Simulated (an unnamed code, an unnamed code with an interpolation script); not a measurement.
# TiO2 (Rutile): what limits a Wannier interpolation of GW

How do the Wannier model and the GW settings move the interpolated bands of TiO2 (Rutile)?

Program: the unnamed code. Level of theory: maximally localised Wannier functions, LDA, plane waves, PAW; PAW set soft_1. Results are calculated unless marked as measured.

## Step 1: Starting point

It takes space group P4_2/mnm (No. 136, tetragonal). Conventional cell: a = 4.592 Å, b = 4.592 Å, c = 2.957 Å, α = 90.00°, β = 90.00°, γ = 90.00°. Ti has 6 O at 1.95 to 1.98 Å nearest. O has 3 Ti at 1.95 to 1.98 Å nearest. Farther neighbours and most contacts between anions are not listed.

The cell and positions come from the Crystallography Open Database and are kept as given unless a step says otherwise.

## Step 2: Wannier model on 8×8×12

Localised functions give a small Hamiltonian that interpolates between mesh points at no cost.

Contents of input.yaml:

```yaml
crystal:
  lattice:
    - [4.5922, 0.0, 0.0]
    - [0.0, 4.5922, 0.0]
    - [0.0, 0.0, 2.9574]
  atoms:
    - { symbol: Ti, position: [0.0, 0.0, 0.0] }
    - { symbol: Ti, position: [0.5, 0.5, 0.5] }
    - { symbol: O, position: [0.30496, 0.30496, 0.0] }
    - { symbol: O, position: [0.19504, 0.80496, 0.5] }
    - { symbol: O, position: [0.69504, 0.69504, 0.0] }
    - { symbol: O, position: [0.80496, 0.19504, 0.5] }
kpoints:
  mp_grid: { grid: [4, 4, 6] }
hamiltonian:
  xc: lda
  pseudopotentials: { kind: paw, paw: { folder: soft_1 }, xc_functional: pbe }
scf:
  occupations: { method: fixed }
  n_extra_bands: 33
output:
  wannier:
    kmesh: [8, 8, 12]
    projections: [{ species: O, l: p, shell: 2 }, { species: Ti, l: d, shell: 3 }]
    minimise: true
    write_hr: true
    seedname: w
    conv_tol: 1.0e-06
    max_iter: 20000
    stability_check: false
    disentanglement:
      window: [2.71, 17.3]
      frozen_window: [2.71, 13.51]
      conv_tol: 1.0e-08
```

The run is started by

```bash
$ dft run input.yaml --threads 3 --pin off --max-ram 92160MiB --backend cuda --events-out ev --progress --plain --runs-dir out --devices 1 --max-vram 13GiB
```

Numbers of over 12 decimals in the logs are rounded to 6 here.

Output:

```text
scf.n_extra_bands = 33 over 24 filled bands (N_el = 48.0): the run solves 57 bands
GPUs: using 1 of 1 available (devices: 1).
Engine: dft, x86_64-unknown-linux-gnu
Pseudopotentials: kind: paw
Pseudopotential: Ti, paw, valence charge 12, recommended cutoff 420 eV (normal), soft_1/Ti.paw
Pseudopotential: O, paw, valence charge 6, recommended cutoff 420 eV (normal), soft_1/O.paw
Functional definition: SPW92
  exchange = slater_x
  correlation = pw_c
device memory: the entry about to start is reckoned to put 1.3 GiB on a device that reports 44.9 GiB free (of which the cap on the GPU budget leaves the run 13.0 GiB)
GPU FFT provider: cuFFT
GPU libraries: cuBLAS 13.8.2, cuFFT 12.4.0, cuSOLVER 12.3.4
Crystal: 6 atoms, lattice volume = 62.367 Å³
Basis set: ecut = 420 eV, 1217 PW (Γ)
Bands: 57, of which v1, the nominal top of the filled ones, is band 24 counted from 1 (23 counted from 0)
Symmetry: 16 space group operations
Space group: P42/mnm (ITA 136), of the structure as read, at distance tolerance 4.0e-5 Å
k-points: 24 of 96
Non-local potential: Ti, projectors of the file, l = 0: 3, l = 1: 2, l = 2: 3, l = 3: 1
Non-local potential: O, projectors of the file, l = 0: 2, l = 1: 2, l = 2: 1
PAW form: soft (Blöchl's): semilocal exchange-correlation on the pseudo side does not see the compensation charge
PAW frozen core: Ti, regenerated for the run's functional, and the local potential with it (the file was generated under x = pbe(κ = 0.804, μ = 0.219515), c = pbe(β = 0.066725))
PAW frozen core: O, regenerated for the run's functional, and the local potential with it (the file was generated under x = pbe(κ = 0.804, μ = 0.219515), c = pbe(β = 0.066725))
PAW one-centre angular grid: Ti, 590 points (default); XC on 64 Gauss nodes
PAW one-centre angular grid: O, 110 points (default); XC on 64 Gauss nodes
Initial density: superposition of atomic densities (chi_scale 0.1, normalization cell, long waves kept (reshape's long-wave potential 0.00 eV rms))
Initial wavefunctions: pseudopotential atomic-orbital guess
GPU buffer pool allocated for 20480 grid points (all kernels)
GPU transforms: local potential and band sums: pruned to the plane-wave sphere, on 32×32×20
Functional: x = slater, c = lda
SCF iter   1: F=—  HF=-7130.626040 eV  |F-HF|=—  |Δ(HF+E_count)|=         —  Δρ=5.38e-2  dr2=1.67e0  ethr=3.10e-3  ⟨swp⟩=4.0  Hψ=4306  notcnv=0  defer=659
preconditioner: auto → Resta (q_TF=auto, 2.612 Å⁻¹)  ε∞=2.4  [insulator: Δε(μ)=1.909 eV  Ē_g=22.727 eV  n_scr=18 (ndim 8)  ℏωp=26.6 eV  f_vac=0.000  ε∞_Penn≈2.4]
SCF iter   2: F=—  HF=-7130.453818 eV  |F-HF|=—  |Δ(HF+E_count)|=   1.72e-1  Δρ=3.49e-2  dr2=5.56e-1  ethr=3.10e-3  ⟨swp⟩=2.0  Hψ=1684  notcnv=0  defer=692
SCF iter   3: F=—  HF=-7130.433494 eV  |F-HF|=—  |Δ(HF+E_count)|=   2.03e-2  Δρ=2.63e-2  dr2=4.45e-1  ethr=1.16e-3  ⟨swp⟩=2.3  Hψ=1286  notcnv=0  defer=667
SCF iter   4: F=—  HF=-7130.365907 eV  |F-HF|=—  |Δ(HF+E_count)|=   6.76e-2  Δρ=4.01e-3  dr2=5.19e-3  ethr=9.27e-4  ⟨swp⟩=2.0  Hψ=1673  notcnv=0  defer=703
SCF iter   5: F=—  HF=-7130.366013 eV  |F-HF|=—  |Δ(HF+E_count)|=   1.06e-4  Δρ=1.01e-3  dr2=5.82e-4  ethr=1.08e-5  ⟨swp⟩=3.0  Hψ=1442  notcnv=0  defer=742
SCF iter   6: F=—  HF=-7130.365782 eV  |F-HF|=—  |Δ(HF+E_count)|=   2.31e-4  Δρ=1.55e-4  dr2=1.19e-5  ethr=1.21e-6  ⟨swp⟩=2.0  Hψ=875  notcnv=0  defer=744
SCF iter   7: F=—  HF=-7130.365990 eV  |F-HF|=—  |Δ(HF+E_count)|=   2.08e-4  Δρ=2.36e-5  dr2=2.32e-7  ethr=2.47e-8  ⟨swp⟩=1.0  Hψ=1368  notcnv=0  defer=553
SCF iter   8: F=-7130.365990 eV  HF=-7130.365990 eV  |F-HF|=2.52e-9  |Δ(HF+E_count)|=   2.02e-8  Δρ=3.29e-6  dr2=5.20e-9  ethr=2.08e-10  ⟨swp⟩=11.0  Hψ=8236  notcnv=0
SCF 1 converged in 8 iterations: F = -7130.365990 eV  dr2 = 5.20e-9
[...]
device memory: the entry about to start is reckoned to put 1.4 GiB (of the 1.5 GiB reckoned in all, the device holds 0.1 GiB already) on a device that reports 44.8 GiB free (of which the cap on the GPU budget leaves the run 12.9 GiB)
NSCF: frozen V_eff on 24 k-points, pencils in batches of 32, up to order 228
[...]
device memory: the entry about to start is reckoned to put 1.5 GiB on a device that reports 44.9 GiB free (of which the cap on the GPU budget leaves the run 13.0 GiB)
NSCF: frozen V_eff on 109 k-points
the Wannier pass solved 109 of the 768 points of its mesh, and has the states at the others by symmetry: states obtained by the crystal's operations at points that were solved too leave a residual of 1.90e-13 eV (read by the count's bands and the next), within 6.67e-6 eV
SCF converged after 8 iterations
Free energy (F): -7130.365990 eV
Harris-Foulkes:  -7130.365990 eV  (|F-HF|=2.52e-9)
Internal energy: -7130.365990 eV  (E = F + TS)
E sigma→0 (E₀):  -7130.365990 eV
Fermi energy:    8.696091 eV
--- Per-component energies (eV) ---
  E_band       = -404.332377
  E_kinetic    = 1225.266359
  E_local      = -3197.199357  (includes V_loc(G=0)·N_el)
  E_nonlocal   = 339.257306
  E_hartree    = 1199.734862
  E_xc         = -512.519787
  E_vxc        = -653.011463  (∫ρ·V_xc dr)
  E_paw        = -2588.853126  (= ΣΔE_a)
  E_vpaw       = -518.119115  (= ΣTr[D̂ρ^β])
  E_aug_tail   = 0.002990  (compensation charges beyond the density's cutoff)
  E_ewald      = -3597.094824
  E_core_change = 1.039587  (= ΣΔE_core)
  E_smearing   = -0.000000  (= −TS)
  E_closure    = 0.000000  (closes the sum)
  Σ components = -7130.365990   (vs F -7130.365990, Δ=0.00e0)
--- Band table (eV; the first three rows and the last of 24) ---
  k-point 0: bands = [... 20 lower, 8.0072, 8.2588, 8.2588, 8.6961, 10.5123, 10.8013, 11.0578, 11.1491, ... 29 higher]
  k-point 1: bands = [... 20 lower, 6.9902, 7.7220, 7.7220, 8.5349, 10.9018, 11.0375, 11.0974, 11.4957, ... 29 higher]
  k-point 2: bands = [... 20 lower, 6.6461, 7.1141, 7.1141, 7.6880, 10.9988, 11.3771, 11.8063, 12.0932, ... 29 higher]
  k-point 23: bands = [... 20 lower, 7.3989, 7.3989, 8.0241, 8.0241, 11.2423, 11.2423, 11.8668, 11.8668, ... 29 higher]
Wannier search: line search 1 of at most 20000: gauge-dependent spread (as the search counts it) 0.4738912 Å², largest recent change 1.9e-1 Å² against conv_tol 1.0e-6 Å², 0 stops escaped
```

Elapsed: 33 s, on 1 × NVIDIA H100 80GB HBM3 (shared by 6 runs) with 3 threads of AMD EPYC 7R13 (Zen 3), shared host; peak memory 1.2 GiB; 41 s of CPU time.

This step gave:

| Property | Result |
| --- | --- |
| gauge-invariant spread | 15.81 Å² |
| diagonal spread | 4.81e-4 Å² |
| off-diagonal spread | 0.2748 Å² |
| total spread | 16.09 Å² |
| least projectability | 0.5634 |
| localisation steps | 52 |
| disentanglement steps | 27 |
| r.m.s. interpolation error | 5.08e-5 eV |
| r.m.s. error near the gap | 4.36e-5 eV |

Near the gap the model misses directly solved bands by 0.0 meV r.m.s. and by 0 meV at most in the window tested. This tests the starting bands, not the corrections carried with them.

## Step 3: Wannier model on 4×4×6

input.yaml, as its differences from that of step 2:

```diff
@@ -22,3 +22,3 @@
   wannier:
-    kmesh: [8, 8, 12]
+    kmesh: [4, 4, 6]
     projections: [{ species: O, l: p, shell: 2 }, { species: Ti, l: d, shell: 3 }]
```

Output:

```text
[...]
GPUs: using 1 of 1 available (devices: 1).
[...]
GPU FFT provider: cuFFT
GPU libraries: cuBLAS 13.8.2, cuFFT 12.4.0, cuSOLVER 12.3.4
Crystal: 6 atoms, lattice volume = 62.367 Å³
Basis set: ecut = 420 eV, 1217 PW (Γ)
Bands: 57, of which v1, the nominal top of the filled ones, is band 24 counted from 1 (23 counted from 0)
Symmetry: 16 space group operations
[...]
k-points: 24 of 96
[...]
GPU buffer pool allocated for 20480 grid points (all kernels)
[...]
SCF iter   1: F=—  HF=-7130.626040 eV  |F-HF|=—  |Δ(HF+E_count)|=         —  Δρ=5.38e-2  dr2=1.67e0  ethr=3.10e-3  ⟨swp⟩=4.0  Hψ=4306  notcnv=0  defer=659
[...]
SCF iter   8: F=-7130.365990 eV  HF=-7130.365990 eV  |F-HF|=2.52e-9  |Δ(HF+E_count)|=   2.02e-8  Δρ=3.29e-6  dr2=5.20e-9  ethr=2.08e-10  ⟨swp⟩=11.0  Hψ=8236  notcnv=0
SCF 1 converged in 8 iterations: F = -7130.365990 eV  dr2 = 5.20e-9
[...]
NSCF: frozen V_eff on 24 k-points, pencils in batches of 32, up to order 228
[...]
SCF converged after 8 iterations
Free energy (F): -7130.365990 eV
[...]
Internal energy: -7130.365990 eV  (E = F + TS)
E sigma→0 (E₀):  -7130.365990 eV
Fermi energy:    8.696091 eV
[...]
--- Band table (eV; the first three rows and the last of 24) ---
  k-point 0: bands = [... 20 lower, 8.0072, 8.2588, 8.2588, 8.6961, 10.5123, 10.8013, 11.0578, 11.1491, ... 29 higher]
  k-point 1: bands = [... 20 lower, 6.9902, 7.7220, 7.7220, 8.5349, 10.9018, 11.0375, 11.0974, 11.4957, ... 29 higher]
  k-point 2: bands = [... 20 lower, 6.6461, 7.1141, 7.1141, 7.6880, 10.9988, 11.3771, 11.8063, 12.0932, ... 29 higher]
  k-point 23: bands = [... 20 lower, 7.3989, 7.3989, 8.0241, 8.0241, 11.2423, 11.2423, 11.8668, 11.8668, ... 29 higher]
[...]
```

Wall time 14 s (1 × NVIDIA H100 80GB HBM3 (shared by 6 runs) with 3 threads); peak memory 0.96 GiB; 11 s of CPU time.

This step gave:

```
gauge-invariant spread     : 15.45 Å²
diagonal spread            : 3.92e-4 Å²
off-diagonal spread        : 0.2857 Å²
total spread               : 15.73 Å²
least projectability       : 0.5634
localisation steps         : 21
disentanglement steps      : 8
r.m.s. interpolation error : 3.64e-4 eV
r.m.s. error near the gap  : 2.99e-4 eV
```

Near the gap the model misses directly solved bands by 0.3 meV r.m.s. and by 3 meV at most in the window tested. This tests the starting bands, not the corrections carried with them.

Frozen up to 4.82 eV; above it the model need not follow the bands. The electronic bands at the labelled points (eV, zero at the valence-band top; v1 is the highest filled band, c1 the lowest empty one):

| point | v4 | v3 | v2 | v1 | c1 | c2 | c3 | c4 |
| --- | --- | --- | --- | --- | --- | --- | --- | --- |
| Γ | -0.69 | -0.44 | -0.44 | 0.00 | 1.82 | 2.11 | 2.36 | 2.45 |
| halfway | -1.44 | -1.06 | -0.82 | -0.23 | 2.12 | 2.43 | 2.68 | 2.76 |
| X | -1.65 | -1.65 | -0.75 | -0.75 | 2.49 | 2.49 | 2.98 | 2.98 |
| halfway | -1.48 | -1.48 | -1.10 | -1.10 | 2.23 | 2.23 | 2.73 | 2.73 |
| M | -1.30 | -1.30 | -1.06 | -1.06 | 1.86 | 1.86 | 2.48 | 2.48 |
| halfway | -1.76 | -1.13 | -1.13 | -0.40 | 1.89 | 2.46 | 2.53 | 2.99 |
| Γ | -0.69 | -0.44 | -0.44 | 0.00 | 1.82 | 2.11 | 2.36 | 2.45 |
| halfway | -1.79 | -1.50 | -1.50 | -0.48 | 2.17 | 2.51 | 2.80 | 3.11 |
| Z | -2.43 | -2.43 | -1.44 | -1.44 | 2.94 | 2.94 | 3.12 | 3.12 |
| halfway | -1.81 | -1.81 | -1.64 | -1.64 | 2.41 | 2.41 | 3.14 | 3.14 |
| R | -2.08 | -2.08 | -1.04 | -1.04 | 1.84 | 1.84 | 3.15 | 3.15 |
| halfway | -1.55 | -1.55 | -0.88 | -0.88 | 2.11 | 2.11 | 3.16 | 3.16 |
| A | -1.30 | -1.30 | -0.67 | -0.67 | 2.55 | 2.55 | 3.17 | 3.17 |
| halfway | -1.88 | -1.58 | -1.40 | -1.21 | 2.05 | 2.74 | 3.13 | 3.15 |
| Z | -2.43 | -2.43 | -1.44 | -1.44 | 2.94 | 2.94 | 3.12 | 3.12 |
| jump to X | -1.65 | -1.65 | -0.75 | -0.75 | 2.49 | 2.49 | 2.98 | 2.98 |
| halfway | -1.99 | -1.99 | -0.86 | -0.86 | 2.51 | 2.51 | 3.16 | 3.16 |
| R | -2.08 | -2.08 | -1.04 | -1.04 | 1.84 | 1.84 | 3.15 | 3.15 |
| jump to M | -1.30 | -1.30 | -1.06 | -1.06 | 1.86 | 1.86 | 2.48 | 2.48 |
| halfway | -1.82 | -1.82 | -1.36 | -1.36 | 2.65 | 2.65 | 2.84 | 2.84 |
| A | -1.30 | -1.30 | -0.67 | -0.67 | 2.55 | 2.55 | 3.17 | 3.17 |

The same for Kohn-Sham, solved directly:

| point | v4 | v3 | v2 | v1 | c1 | c2 | c3 | c4 |
| --- | --- | --- | --- | --- | --- | --- | --- | --- |
| Γ | -0.69 | -0.44 | -0.44 | 0.00 | 1.82 | 2.11 | 2.36 | 2.45 |
| X | -1.65 | -1.65 | -0.75 | -0.75 | 2.49 | 2.49 | 2.98 | 2.98 |
| M | -1.30 | -1.30 | -1.06 | -1.06 | 1.86 | 1.86 | 2.48 | 2.48 |
| Γ | -0.69 | -0.44 | -0.44 | 0.00 | 1.82 | 2.11 | 2.36 | 2.45 |
| Z | -2.43 | -2.43 | -1.44 | -1.44 | 2.94 | 2.94 | 3.12 | 3.12 |
| R | -2.08 | -2.08 | -1.04 | -1.04 | 1.84 | 1.84 | 3.15 | 3.15 |
| A | -1.30 | -1.30 | -0.67 | -0.67 | 2.55 | 2.55 | 3.17 | 3.17 |
| Z | -2.43 | -2.43 | -1.44 | -1.44 | 2.94 | 2.94 | 3.12 | 3.12 |
| X | -1.65 | -1.65 | -0.75 | -0.75 | 2.49 | 2.49 | 2.98 | 2.98 |
| R | -2.08 | -2.08 | -1.04 | -1.04 | 1.84 | 1.84 | 3.15 | 3.15 |
| M | -1.30 | -1.30 | -1.06 | -1.06 | 1.86 | 1.86 | 2.48 | 2.48 |
| A | -1.30 | -1.30 | -0.67 | -0.67 | 2.55 | 2.55 | 3.17 | 3.17 |

## Step 4: A faulty Wannier input

input.yaml, as its differences from that of step 3:

```diff
@@ -32,3 +32,3 @@
       window: [2.71, 17.3]
-      frozen_window: [2.71, 13.51]
+      frozen_window: [2.71, 16.8]
       conv_tol: 1.0e-08
```

Output:

```text
scf.n_extra_bands = 33 over 24 filled bands (N_el = 48.0): the run solves 57 bands
GPUs: using 1 of 1 available (devices: 1).
Engine: dft, x86_64-unknown-linux-gnu
Pseudopotentials: kind: paw
Pseudopotential: Ti, paw, valence charge 12, recommended cutoff 420 eV (normal), soft_1/Ti.paw
Pseudopotential: O, paw, valence charge 6, recommended cutoff 420 eV (normal), soft_1/O.paw
Functional definition: SPW92
  exchange = slater_x
  correlation = pw_c
device memory: the entry about to start is reckoned to put 1.3 GiB on a device that reports 47.4 GiB free (of which the cap on the GPU budget leaves the run 13.0 GiB)
GPU FFT provider: cuFFT
GPU libraries: cuBLAS 13.8.2, cuFFT 12.4.0, cuSOLVER 12.3.4
Crystal: 6 atoms, lattice volume = 62.367 Å³
Basis set: ecut = 420 eV, 1217 PW (Γ)
Bands: 57, of which v1, the nominal top of the filled ones, is band 24 counted from 1 (23 counted from 0)
Symmetry: 16 space group operations
Space group: P42/mnm (ITA 136), of the structure as read, at distance tolerance 4.0e-5 Å
k-points: 24 of 96
Non-local potential: Ti, projectors of the file, l = 0: 3, l = 1: 2, l = 2: 3, l = 3: 1
Non-local potential: O, projectors of the file, l = 0: 2, l = 1: 2, l = 2: 1
PAW form: soft (Blöchl's): semilocal exchange-correlation on the pseudo side does not see the compensation charge
PAW frozen core: Ti, regenerated for the run's functional, and the local potential with it (the file was generated under x = pbe(κ = 0.804, μ = 0.219515), c = pbe(β = 0.066725))
[...]
NSCF: frozen V_eff on 28 k-points, pencils in batches of 32, up to order 228
the Wannier pass solved 28 of the 96 points of its mesh, and has the states at the others by symmetry: states obtained by the crystal's operations at points that were solved too leave a residual of 2.37e-13 eV (read by the count's bands and the next), within 6.67e-6 eV
SCF converged after 8 iterations
Free energy (F): -7130.365990 eV
Harris-Foulkes:  -7130.365990 eV  (|F-HF|=2.52e-9)
Internal energy: -7130.365990 eV  (E = F + TS)
E sigma→0 (E₀):  -7130.365990 eV
Fermi energy:    8.696091 eV
--- Per-component energies (eV) ---
  E_band       = -404.332377
  E_kinetic    = 1225.266359
  E_local      = -3197.199357  (includes V_loc(G=0)·N_el)
  E_nonlocal   = 339.257306
  E_hartree    = 1199.734862
  E_xc         = -512.519787
  E_vxc        = -653.011463  (∫ρ·V_xc dr)
  E_paw        = -2588.853126  (= ΣΔE_a)
  E_vpaw       = -518.119115  (= ΣTr[D̂ρ^β])
  E_aug_tail   = 0.002990  (compensation charges beyond the density's cutoff)
  E_ewald      = -3597.094824
  E_core_change = 1.039587  (= ΣΔE_core)
  E_smearing   = -0.000000  (= −TS)
  E_closure    = 0.000000  (closes the sum)
  Σ components = -7130.365990   (vs F -7130.365990, Δ=0.00e0)
--- Band table (eV; the first three rows and the last of 24) ---
  k-point 0: bands = [... 20 lower, 8.0072, 8.2588, 8.2588, 8.6961, 10.5123, 10.8013, 11.0578, 11.1491, ... 29 higher]
  k-point 1: bands = [... 20 lower, 6.9902, 7.7220, 7.7220, 8.5349, 10.9018, 11.0375, 11.0974, 11.4957, ... 29 higher]
  k-point 2: bands = [... 20 lower, 6.6461, 7.1141, 7.1141, 7.6880, 10.9988, 11.3771, 11.8063, 12.0932, ... 29 higher]
  k-point 23: bands = [... 20 lower, 7.3989, 7.3989, 8.0241, 8.0241, 11.2423, 11.2423, 11.8668, 11.8668, ... 29 higher]
WARN: one of the run's output files is refused, and neither it nor the files that depend on it are written in full: <dir> frozen window holds 23 > num_wann = 22 bands at ik = 0 (ik counts from 0, the k-points of the .win, .mmn and .eig files from 1)
```

It took 10 s on 1 × NVIDIA H100 80GB HBM3 (shared by 6 runs) with 3 threads; peak memory 0.9 GiB.

The run ended with an error after its SCF cycle had converged; no result of it is taken.

The fault put into this input: a frozen window with more states than functions.

## Step 5: G0W0: 4×4×6 mesh, 286 empty bands, screening to 160 eV, PAW set soft_1 files

Now the one-shot GW correction: screening in the RPA, then the self-energy of the levels asked for.

This step: G0W0 on LDA, plane waves, PAW; PAW set soft_1.

input.yaml, the sections that differ from step 4:

```yaml
scf:
  occupations: { method: fixed }
gw:
  n_empty_bands: 286
  ecut_chi: 160.0
  qp_bands: [v12, c7]
  screening: { model: contour_deformation }
# crystal, kpoints, hamiltonian: as in step 4
# output: removed
```

Output:

```text
GPUs: using 1 of 1 available (devices: 1).
[...]
GPU FFT provider: cuFFT
GPU libraries: cuBLAS 13.8.2, cuFFT 12.4.0, cuSOLVER 12.3.4
Crystal: 6 atoms, lattice volume = 62.367 Å³
Basis set: ecut = 420 eV, 1217 PW (Γ)
Bands: 30, of which v1, the nominal top of the filled ones, is band 24 counted from 1 (23 counted from 0)
Symmetry: 16 space group operations
[...]
k-points: 24 of 96
[...]
2    18      4.9086   -22.5122     5.0763   -17.4011  0.5947     4.8737     4.8739  root ?
[...]
23    28     11.8666   -13.7906    -8.5741   -23.8226  0.6796    13.4083    13.3245  root
    23    29     11.8759   -14.1284    -7.3320   -22.7402  0.6868    13.2145    13.1557  root
    23    30     11.8759   -14.1284    -7.3320   -22.7402  0.6868    13.2145    13.1557  root
    23    31     14.6545   -16.6130    -7.5105   -25.4377  0.6660    16.0086    15.9687  root
[key lines of the parts left out:]
SCF converged after 8 iterations
Free energy (F): -7130.365990 eV
Fermi energy:    8.696126 eV
```

The job ended after 2.1 min (1 × NVIDIA H100 80GB HBM3 (shared by 6 runs) with 3 threads; peak memory 1.4 GiB; 3.7 min of CPU time).

The G0W0 gap on the mesh is 3.304 eV.

[end of part 1 of 2]

[Paths, hosts, dates, memory and timing lines, banners, echoed tables and standing remarks are left out of the program output.]

[Logs are printed without paths, hosts, clocks, repeated set-up lines and the standing remarks that a program may print on its own settings, such as how far it seeks lower states.]

[Runs of the session that timed out or met a known fault of the program may be left out.]

[Hosts, paths, dates, database ids (printed as entryN), source tags and the programs' standing remarks are cut or masked in the printed files.]
